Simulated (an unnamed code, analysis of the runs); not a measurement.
# From contact to tunnelling in a linear Si chain, part 2 of 4

Wanted: the passage from contact to tunnelling in a linear Si chain.

unnamed code; DFT PBE, plane waves, PAW; relaxation of a chain's period (the session's first sound run).

So far. Step 2 (Relaxing the period): The cell's length comes to 2.224 Å with no moment. Step 3 (The wire at its relaxed period): At the computed energy nearest the Fermi level there are 3 channels a spin, and the thermal average gives 3.00 G₀.

### Step 4. Transmission between the leads, stretch of the bond -0.2 Å

This step: DFT PBE, plane waves, PAW; transmission of a junction in a chain (unnamed code).

System of this step: linear Si chain. The cell holds 15 atoms: 15 Si. Cell: a = 7.500 Å, b = 7.500 Å, c = 33.165 Å, α = 90.0°, β = 90.0°, γ = 90.0°. Vacuum lies along a and b. The structure's axis is c.

The cell is now read as a scatterer between two semi-infinite leads, named by two sites one period apart. The scattering states in its self-consistent potential are matched to the leads' states at each energy. One point across is taken, as for a wire in vacuum.

Contents of input.yaml:

```yaml
crystal:
  lattice:
    - [7.5, 0.0, 0.0]
    - [0.0, 7.5, 0.0]
    - [0.0, 0.0, 33.1653665572]
  atoms:
    - { symbol: Si, position: [0.5, 0.5, 0.0] }
    - { symbol: Si, position: [0.5, 0.5, 0.067068692] }
    - { symbol: Si, position: [0.5, 0.5, 0.134137385] }
    - { symbol: Si, position: [0.5, 0.5, 0.201206077] }
    - { symbol: Si, position: [0.5, 0.5, 0.26827477] }
    - { symbol: Si, position: [0.5, 0.5, 0.335343462] }
    - { symbol: Si, position: [0.5, 0.5, 0.402412155] }
    - { symbol: Si, position: [0.5, 0.5, 0.46345046] }
    - { symbol: Si, position: [0.5, 0.5, 0.530519153] }
    - { symbol: Si, position: [0.5, 0.5, 0.597587845] }
    - { symbol: Si, position: [0.5, 0.5, 0.664656538] }
    - { symbol: Si, position: [0.5, 0.5, 0.73172523] }
    - { symbol: Si, position: [0.5, 0.5, 0.798793923] }
    - { symbol: Si, position: [0.5, 0.5, 0.865862615] }
    - { symbol: Si, position: [0.5, 0.5, 0.932931308] }
kpoints:
  mp_grid: { grid: [1, 1, 4] }
scf:
  occupations: { method: fermi_dirac, width: 0.05 }
hamiltonian:
  xc: pbe
output:
  transmission:
    e_range: [-2, 2]
    de: 0.035
    kmesh: [1, 1]
    reduced_basis: true
    leads: [[14, 0]]
  dos: { projected: true, e_range: [-4, 3] }
  write_potential: true
  write_density: true
  volumetric_format: npy
```

Started as:

```sh
$ dft run input.yaml --threads 4 --pin off --max-ram 8192MiB --backend cpu --events-out ev --progress --plain --runs-dir out
```

Numbers of over 12 decimals in the logs are rounded to 6 here.

The program printed:

```text
[...]
Crystal: 15 atoms, lattice volume = 1865.552 Å³
Basis set: ecut = 420 eV, 36535 PW (Γ)
Bands: 45, of which v1, the nominal top of the filled ones, is band 30 counted from 1 (29 counted from 0)
Symmetry: 16 space group operations
[...]
k-points: 3 of 4
[...]
SCF iter   1: F=—  HF=-9506.450089 eV  |F-HF|=—  |Δ(HF+E_count)|=         —  Δρ=3.97e-3  dr2=2.84e-1  ethr=1.77e-3  ⟨swp⟩=8.0  Hψ=724  notcnv=0
[...]
SCF iter   8: F=-9506.447717 eV  HF=-9506.447717 eV  |F-HF|=1.36e-8  |Δ(HF+E_count)|=   9.28e-9  Δρ=6.72e-7  dr2=2.11e-8  ethr=1.67e-10  ⟨swp⟩=71.7  Hψ=713  notcnv=0
SCF 1 converged in 8 iterations: F = -9506.447717 eV  dr2 = 2.11e-8
[...]
transmission: 42 of 252 steps passed
transmission: 84 of 252 steps passed
[...]
transmission: 252 of 252 steps passed
WARN: The output density's exchange-correlation potential varies sharply where the density is thin. Do not read a vacuum level from v_tot or v_xc, or from such a field of the output density. On a cell that repeats whose density bears no net charge and no dipole along the vacuum's axis use v_es (v_loc + v_h of the components); under efield.dipole_correction with no amplitude use v_es + v_field, which holds any externa [...]
SCF converged after 8 iterations
Free energy (F): -9506.447717 eV
[...]
Internal energy: -9506.333664 eV  (E = F + TS)
E sigma→0 (E₀):  -9506.390690 eV
Entropy (-TS):   -0.114053 eV (-7.604 meV/atom)
Fermi energy:    -3.285105 eV
[...]
--- Band table (eV) ---
  k-point 0: bands = [... 26 lower, -3.9323, -3.5056, -3.5056, -3.4635, -3.4635, -2.6503, -2.6503, -2.5801, ... 11 higher]
  k-point 1: bands = [... 26 lower, -3.6650, -3.6628, -3.6628, -3.2906, -3.2906, -2.8564, -2.8564, -2.8349, ... 11 higher]
  k-point 2: bands = [... 26 lower, -3.8027, -3.8027, -3.3368, -3.2022, -3.1057, -3.1057, -3.0562, -3.0562, ... 11 higher]
--- Transmission ---
  basis      : 497 plane waves across, 42 finite elements along
  points     : 1, standing for a mesh of 1 x 1
[...]
crystal 0  : Si1, at the sites [14, 0], period 2.2244 Å, over 33.37 Å; its Hamiltonian steps by up to 6.5 meV
[...]
filled         : 14.1 meV over the level at which it is neutral
    channels       : 3.000000e0 a spin
[...]
junction   : crystal 0 to crystal 0, -1.81 to 29.13 Å
    transmission   : 2.880529e0 a spin
    error estimate : 7.770891e-4 a spin from the reduction of the transverse basis, at the most 4.018915e-3 at -1.125000 eV
    conductance    : 3.9673e14 S/m² at 300 K (3.9673e14 on every other energy)
    error estimate : 0.0 % from the energy spacing and 0.0 % from band edges of the leads and from resonances (wavevectors taken as independent; lower de), 0.0 % from the reduction of the transverse basis, 0.0 % from the steps of its leads' Hamiltonians or their offsets (lay more layers), 0.0 % from the distance to neutral
    resistance     : 1.0068e-4 Ω µm² beyond half of each lead's own
```

The job ended after 37 s (4 threads of Arm Neoverse V1, shared host; peak memory 2.1 GiB).

This step gave:

- energy at zero smearing: -9506.3907 eV
- transmission at the energy nearest the Fermi level, one spin: 2.881
- step of the lead's Hamiltonian: 6.5 meV
- conductance of the junction: 2.880 G₀

The transmission, one spin by energy, zero at the Fermi level:

energy (eV), transmission, one spin and a bar:
```
   -2.000       0.00 
   -1.790       0.00 
   -1.615       0.00 
   -1.405       0.00 
   -1.195       0.92 ##########
   -0.985       2.43 #########################
   -0.810       2.64 ############################
   -0.600       2.76 #############################
   -0.390       2.83 ##############################
   -0.215       2.87 ##############################
   -0.005       2.88 ##############################
    0.205       2.88 ##############################
    0.415       2.86 ##############################
    0.590       2.85 ##############################
    0.800       2.84 ##############################
    1.010       2.84 ##############################
    1.185       2.84 ##############################
    1.395       2.85 ##############################
    1.605       2.85 ##############################
    1.815       2.86 ##############################
```

Table of open channels of the lead, one spin by energy, zero at the Fermi level:

| energy (eV) | open channels of the lead, one spin |
| --- | --- |
| -1.405 | 0 |
| -1.300 | 2 |
| -1.195 | 2 |
| -1.090 | 3 |
| -0.985 | 3 |
| -0.915 | 3 |
| -0.810 | 3 |
| -0.705 | 3 |
| -0.600 | 3 |
| -0.495 | 3 |
| -0.390 | 3 |
| -0.285 | 3 |
| -0.215 | 3 |
| -0.110 | 3 |
| -0.005 | 3 |
| 0.100 | 3 |
| 0.205 | 3 |
| 0.310 | 3 |
| 0.415 | 3 |
| 0.485 | 3 |
| 0.590 | 3 |
| 0.695 | 3 |
| 0.800 | 3 |
| 0.905 | 3 |
| 1.010 | 3 |
| 1.115 | 3 |
| 1.185 | 3 |
| 1.290 | 3 |
| 1.395 | 3 |
| 1.500 | 3 |
| 1.605 | 3 |
| 1.710 | 3 |
| 1.815 | 3 |
| 1.885 | 3 |

Projected DOS an atom over height of the atomic layer and energy from the Fermi level. Layers: Si Si Si Si Si Si Si Si Si Si Si Si Si Si Si (hydrogen named only where alone); broadened by a Gaussian of 0.15 eV, since few k-points sample the long cell.

Values in states/eV, 22 rows by 15 columns, each cell a mean:
```
0.47 0.60 0.72 0.42 0.69 0.58 0.53 0.53 0.58 0.69 0.42 0.72 0.60 0.47 0.74
0.71 0.57 0.67 0.62 0.54 0.72 0.53 0.53 0.72 0.54 0.62 0.67 0.57 0.71 0.50
0.79 0.49 0.65 0.64 0.56 0.72 0.49 0.49 0.72 0.56 0.64 0.65 0.49 0.79 0.45
0.62 0.71 0.58 0.75 0.58 0.78 0.54 0.54 0.78 0.58 0.75 0.58 0.71 0.62 0.73
0.64 0.92 0.62 0.92 0.64 0.93 0.63 0.63 0.93 0.64 0.92 0.62 0.92 0.64 0.94
0.83 0.68 0.72 0.78 0.64 0.88 0.61 0.61 0.88 0.64 0.78 0.72 0.68 0.83 0.66
0.91 0.78 0.96 0.89 0.83 1.02 0.67 0.67 1.02 0.83 0.89 0.96 0.78 0.91 0.77
0.82 0.98 1.17 0.86 1.14 1.12 0.78 0.78 1.12 1.14 0.86 1.17 0.98 0.82 1.10
1.16 1.27 1.04 1.09 1.39 1.12 0.83 0.83 1.12 1.39 1.09 1.04 1.27 1.16 1.00
1.66 1.56 1.55 1.83 1.76 1.20 0.94 0.94 1.20 1.76 1.83 1.55 1.56 1.66 1.66
2.10 2.10 2.14 2.06 1.64 1.31 1.52 1.52 1.31 1.64 2.06 2.14 2.10 2.10 2.11
1.12 1.05 0.96 0.90 0.98 1.48 2.50 2.50 1.48 0.98 0.90 0.96 1.05 1.12 1.14
0.10 0.09 0.10 0.13 0.22 0.42 0.75 0.75 0.42 0.22 0.13 0.10 0.09 0.10 0.10
0.00 0.00 0.00 0.00 0.01 0.01 0.02 0.02 0.01 0.01 0.00 0.00 0.00 0.00 0.00
0.00 0.00 0.00 0.00 0.00 0.00 0.00 0.00 0.00 0.00 0.00 0.00 0.00 0.00 0.00
0.00 0.00 0.00 0.00 0.00 0.00 0.00 0.00 0.00 0.00 0.00 0.00 0.00 0.00 0.00
0.00 0.00 0.00 0.00 0.00 0.00 0.00 0.00 0.00 0.00 0.00 0.00 0.00 0.00 0.00
0.00 0.00 0.00 0.00 0.00 0.00 0.00 0.00 0.00 0.00 0.00 0.00 0.00 0.00 0.00
0.03 0.03 0.03 0.03 0.03 0.03 0.02 0.02 0.03 0.03 0.03 0.03 0.03 0.03 0.03
0.25 0.25 0.24 0.22 0.21 0.20 0.16 0.16 0.20 0.21 0.22 0.24 0.25 0.25 0.25
0.34 0.34 0.33 0.32 0.30 0.29 0.24 0.24 0.29 0.30 0.32 0.33 0.34 0.34 0.34
0.20 0.23 0.25 0.28 0.29 0.30 0.26 0.26 0.30 0.29 0.28 0.25 0.23 0.20 0.20
```
Columns: height of the atomic layer (Å) from 1.1e-9 to 30.9; rows upwards: energy from the Fermi level (eV) from -3.98 to 1.47.

By hand: the program gives 3.9673 × 10^14 S/m² over the cell's cross-section of 56.25 Å² = 5.625 × 10^-19 m², so one cell conducts 2.232 × 10^-4 S. Divided by G0 = 2e²/h = 7.748 × 10^-5 S this is 2.88 G0, a resistance of 4.48 kΩ.

The conductance is 2.88 G₀, with 3 channels a spin open in the lead. The lead's Hamiltonian steps by 6.5 meV, which the program lets pass, though it counts in the error estimate.

### Step 5. The open system, stretch of the bond 0.3 Å

The bond is now opened by 0.3 Å, the other bonds kept.

The cell differs from the one that the last finished run ended in (c 33.165 → 33.665 Å).

input.yaml, the sections that differ from step 4:

```yaml
crystal:
  lattice:
    - [7.5, 0.0, 0.0]
    - [0.0, 7.5, 0.0]
    - [0.0, 0.0, 33.6653665572]
  atoms:
    - { symbol: Si, position: [0.5, 0.5, 0.0] }
    - { symbol: Si, position: [0.5, 0.5, 0.066072584] }
    - { symbol: Si, position: [0.5, 0.5, 0.132145169] }
    - { symbol: Si, position: [0.5, 0.5, 0.198217753] }
    - { symbol: Si, position: [0.5, 0.5, 0.264290337] }
    - { symbol: Si, position: [0.5, 0.5, 0.330362922] }
    - { symbol: Si, position: [0.5, 0.5, 0.396435506] }
    - { symbol: Si, position: [0.5, 0.5, 0.471419325] }
    - { symbol: Si, position: [0.5, 0.5, 0.53749191] }
    - { symbol: Si, position: [0.5, 0.5, 0.603564494] }
    - { symbol: Si, position: [0.5, 0.5, 0.669637078] }
    - { symbol: Si, position: [0.5, 0.5, 0.735709663] }
    - { symbol: Si, position: [0.5, 0.5, 0.801782247] }
    - { symbol: Si, position: [0.5, 0.5, 0.867854831] }
    - { symbol: Si, position: [0.5, 0.5, 0.933927416] }
# kpoints, scf, hamiltonian, output: as in step 4
```

The program printed:

```text
[...]
Crystal: 15 atoms, lattice volume = 1893.677 Å³
Basis set: ecut = 420 eV, 37065 PW (Γ)
Bands: 45, of which v1, the nominal top of the filled ones, is band 30 counted from 1 (29 counted from 0)
Symmetry: 16 space group operations
[...]
k-points: 3 of 4
[...]
SCF iter   1: F=—  HF=-9506.480426 eV  |F-HF|=—  |Δ(HF+E_count)|=         —  Δρ=3.93e-3  dr2=4.90e-1  ethr=1.77e-3  ⟨swp⟩=7.7  Hψ=700  notcnv=0  defer=1
[...]
SCF iter   8: F=-9506.465205 eV  HF=-9506.465205 eV  |F-HF|=7.95e-9  |Δ(HF+E_count)|=   5.51e-8  Δρ=6.04e-7  dr2=1.54e-8  ethr=1.67e-10  ⟨swp⟩=29.3  Hψ=582  notcnv=0
SCF 1 converged in 8 iterations: F = -9506.465205 eV  dr2 = 1.54e-8
[...]
transmission: 42 of 252 steps passed
transmission: 84 of 252 steps passed
[...]
transmission: 252 of 252 steps passed
[...]
SCF converged after 8 iterations
Free energy (F): -9506.465205 eV
[...]
Internal energy: -9506.358954 eV  (E = F + TS)
E sigma→0 (E₀):  -9506.412080 eV
Entropy (-TS):   -0.106252 eV (-7.083 meV/atom)
Fermi energy:    -3.297809 eV
[...]
--- Band table (eV) ---
  k-point 0: bands = [... 26 lower, -4.0149, -3.4850, -3.4850, -3.4193, -3.4193, -2.6805, -2.6648, -2.6648, ... 11 higher]
  k-point 1: bands = [... 26 lower, -3.8655, -3.6239, -3.6239, -3.2651, -3.2651, -3.0337, -2.8448, -2.8448, ... 11 higher]
  k-point 2: bands = [... 26 lower, -3.7443, -3.7443, -3.5738, -3.3647, -3.1026, -3.1026, -3.0210, -3.0210, ... 11 higher]
--- Transmission ---
  basis      : 497 plane waves across, 42 finite elements along
  points     : 1, standing for a mesh of 1 x 1
[...]
filled         : 4.6 meV under the level at which it is neutral
    channels       : 3.000000e0 a spin
[...]
junction   : crystal 0 to crystal 0, -1.81 to 29.63 Å
    transmission   : 2.711805e0 a spin
[...]
conductance    : 3.7338e14 S/m² at 300 K (3.7337e14 on every other energy)
[...]
resistance     : 2.5832e-4 Ω µm² beyond half of each lead's own
```

Run time: 28 s. Hardware: 4 threads; peak memory 2.2 GiB; 1.7 min of CPU time.

This step gave:

* energy at zero smearing: -9506.4121 eV
* transmission at the energy nearest the Fermi level, one spin: 2.712
* step of the lead's Hamiltonian: 3.1 meV
* conductance of the junction: 2.711 G₀

Table of transmission, one spin by energy, zero at the Fermi level:

| energy (eV) | transmission, one spin |
| --- | --- |
| -2.000 | 0 |
| -1.790 | 0 |
| -1.615 | 0 |
| -1.405 | 0 |
| -1.195 | 0.449 |
| -0.985 | 1.63 |
| -0.810 | 2.15 |
| -0.600 | 2.40 |
| -0.390 | 2.59 |
| -0.215 | 2.68 |
| -0.005 | 2.71 |
| 0.205 | 2.70 |
| 0.415 | 2.67 |
| 0.590 | 2.65 |
| 0.800 | 2.63 |
| 1.010 | 2.63 |
| 1.185 | 2.63 |
| 1.395 | 2.65 |
| 1.605 | 2.66 |
| 1.815 | 2.67 |

Projected DOS an atom over height of the atomic layer and energy from the Fermi level. Layers: Si Si Si Si Si Si Si Si Si Si Si Si Si Si Si (hydrogen named only where alone); broadened by a Gaussian of 0.15 eV, since few k-points sample the long cell.

Ten even steps from '_' (0.00 states/eV) to '@' (2.56 states/eV), each cell a mean:
```
::::..--..::::::::..--..::::..
::::::::::..::::..::::::::::--
..--::::::..----..::::::--..--
::::--..--..----..--..--::::..
--::==::--::----::--::==::--::
::--::::--::----::--::::--::--
----::----::====::----::------
==----==::--++++--::==----==--
====++==--++++++++--==++====++
++**++==++##++++##++==++**++++
######%%@@%%****%%@@%%########
====++++==--::::--==++++======
______________________________
______________________________
______________________________
______________________________
______________________________
______________________________
______________________________
______................________
__________........____________
......________________........
```
Columns: height of the atomic layer (Å) from 5.6e-9 to 31.4 (not evenly spaced); rows upwards: energy from the Fermi level (eV) from -3.98 to 1.47.

The conductance is 2.71 G₀, with 3 channels a spin open in the lead. The conductance is 0.94 times that of the last run that gave one. The lead's Hamiltonian steps by 3.1 meV, which the program lets pass, though it counts in the error estimate.

### Step 6. Conductance and thermopower from T(E)

This step: Landauer integrals over the computed T(E), interpolated linearly between its energies (analysis of the runs above).

Conductance and thermopower are moments of T(E) over the thermal window; sliding the window along E stands for a gate that leaves T(E) rigid.

Numbers from this step:

* conductance at 300 K, interpolated from T(E): 2.711 G₀
* thermopower at 300 K: -0.03260 μV/K
* Lorenz number over L0: 0.9980

T(E) held rigid; rough near sharp steps of T(E). Conductance at 300 K against shift of the leads' level:

| shift of the leads' level (eV) | conductance at 300 K (G₀) |
| --- | --- |
| -1.35 | 0.0270 |
| -1.25 | 0.312 |
| -1.20 | 0.453 |
| -1.10 | 0.883 |
| -1.05 | 1.22 |
| -0.95 | 1.75 |
| -0.85 | 2.05 |
| -0.80 | 2.15 |
| -0.70 | 2.29 |
| -0.60 | 2.40 |
| -0.55 | 2.45 |
| -0.45 | 2.54 |
| -0.40 | 2.58 |
| -0.30 | 2.64 |
| -0.20 | 2.68 |
| -0.15 | 2.69 |
| -0.05 | 2.71 |
| 0.05 | 2.71 |
| 0.10 | 2.71 |
| 0.20 | 2.70 |
| 0.25 | 2.69 |
| 0.35 | 2.68 |
| 0.45 | 2.66 |
| 0.50 | 2.65 |
| 0.60 | 2.64 |
| 0.70 | 2.64 |
| 0.75 | 2.63 |
| 0.85 | 2.63 |
| 0.90 | 2.63 |
| 1.00 | 2.63 |
| 1.10 | 2.63 |
| 1.15 | 2.63 |
| 1.25 | 2.64 |
| 1.35 | 2.64 |
| 1.40 | 2.65 |
| 1.50 | 2.65 |
| 1.55 | 2.65 |
| 1.65 | 2.66 |

T(E) held rigid; rough near sharp steps of T(E). Thermopower at 300 K against shift of the leads' level:

shift of the leads' level (eV), thermopower at 300 K (μV/K) and a bar from the least value:
```
    -1.35       -312 
    -1.20        -47 #########################
    -1.05        -38 ##########################
    -0.90        -12 #############################
    -0.80         -6 #############################
    -0.65         -3 ##############################
    -0.50         -3 ##############################
    -0.35         -2 ##############################
    -0.20         -1 ##############################
    -0.05          0 ##############################
     0.10          0 ##############################
     0.20          0 ##############################
     0.35          0 ##############################
     0.50          0 ##############################
     0.65          0 ##############################
     0.80          0 ##############################
     0.95          0 ##############################
     1.10          0 ##############################
     1.20          0 ##############################
     1.35          0 ##############################
     1.50          0 ##############################
     1.65          0 ##############################
```

The two levels move by half the bias each and T(E) is held rigid. Current from the zero-bias T(E) against bias:

| bias (V) | current from the zero-bias T(E) (μA) |
| --- | --- |
| 0.000 | 0 |
| 0.100 | 21.0 |
| 0.200 | 42.0 |
| 0.300 | 62.9 |
| 0.400 | 83.8 |
| 0.500 | 105 |
| 0.600 | 125 |
| 0.700 | 146 |
| 0.800 | 166 |
| 0.900 | 186 |
| 1.000 | 206 |
| 1.100 | 226 |
| 1.200 | 246 |
| 1.300 | 265 |
| 1.400 | 285 |
| 1.500 | 304 |
| 1.600 | 322 |
| 1.700 | 341 |
| 1.800 | 359 |
| 1.900 | 376 |
| 2.000 | 392 |

By hand, Mott's formula: S = −(π²k²T/3e) d ln T/dE, and π²k²T/3e = 7.33 μV/K × eV at 300 K. The computed T is 2.71 at -0.075 eV and 2.71 at +0.065 eV, so d ln T/dE ≈ 0.00519 per eV and S ≈ -0.0381 μV/K, against -0.0326 from the integrals.

The thermopower is -0.0326 μV/K. The Lorenz ratio is 1.00, where the Wiedemann-Franz law gives 1. Moving the level by up to 0.1 eV either way gives -0.39 to 0.21 μV/K.

(Continued in part 3 of 4.)

[Logs are printed without paths, hosts, clocks, repeated set-up lines and the standing remarks that a program may print on its own settings, such as how far it seeks lower states.]

[Hosts, paths, dates, database ids (printed as entryN), source tags and the programs' standing remarks are cut or masked in the printed files.]
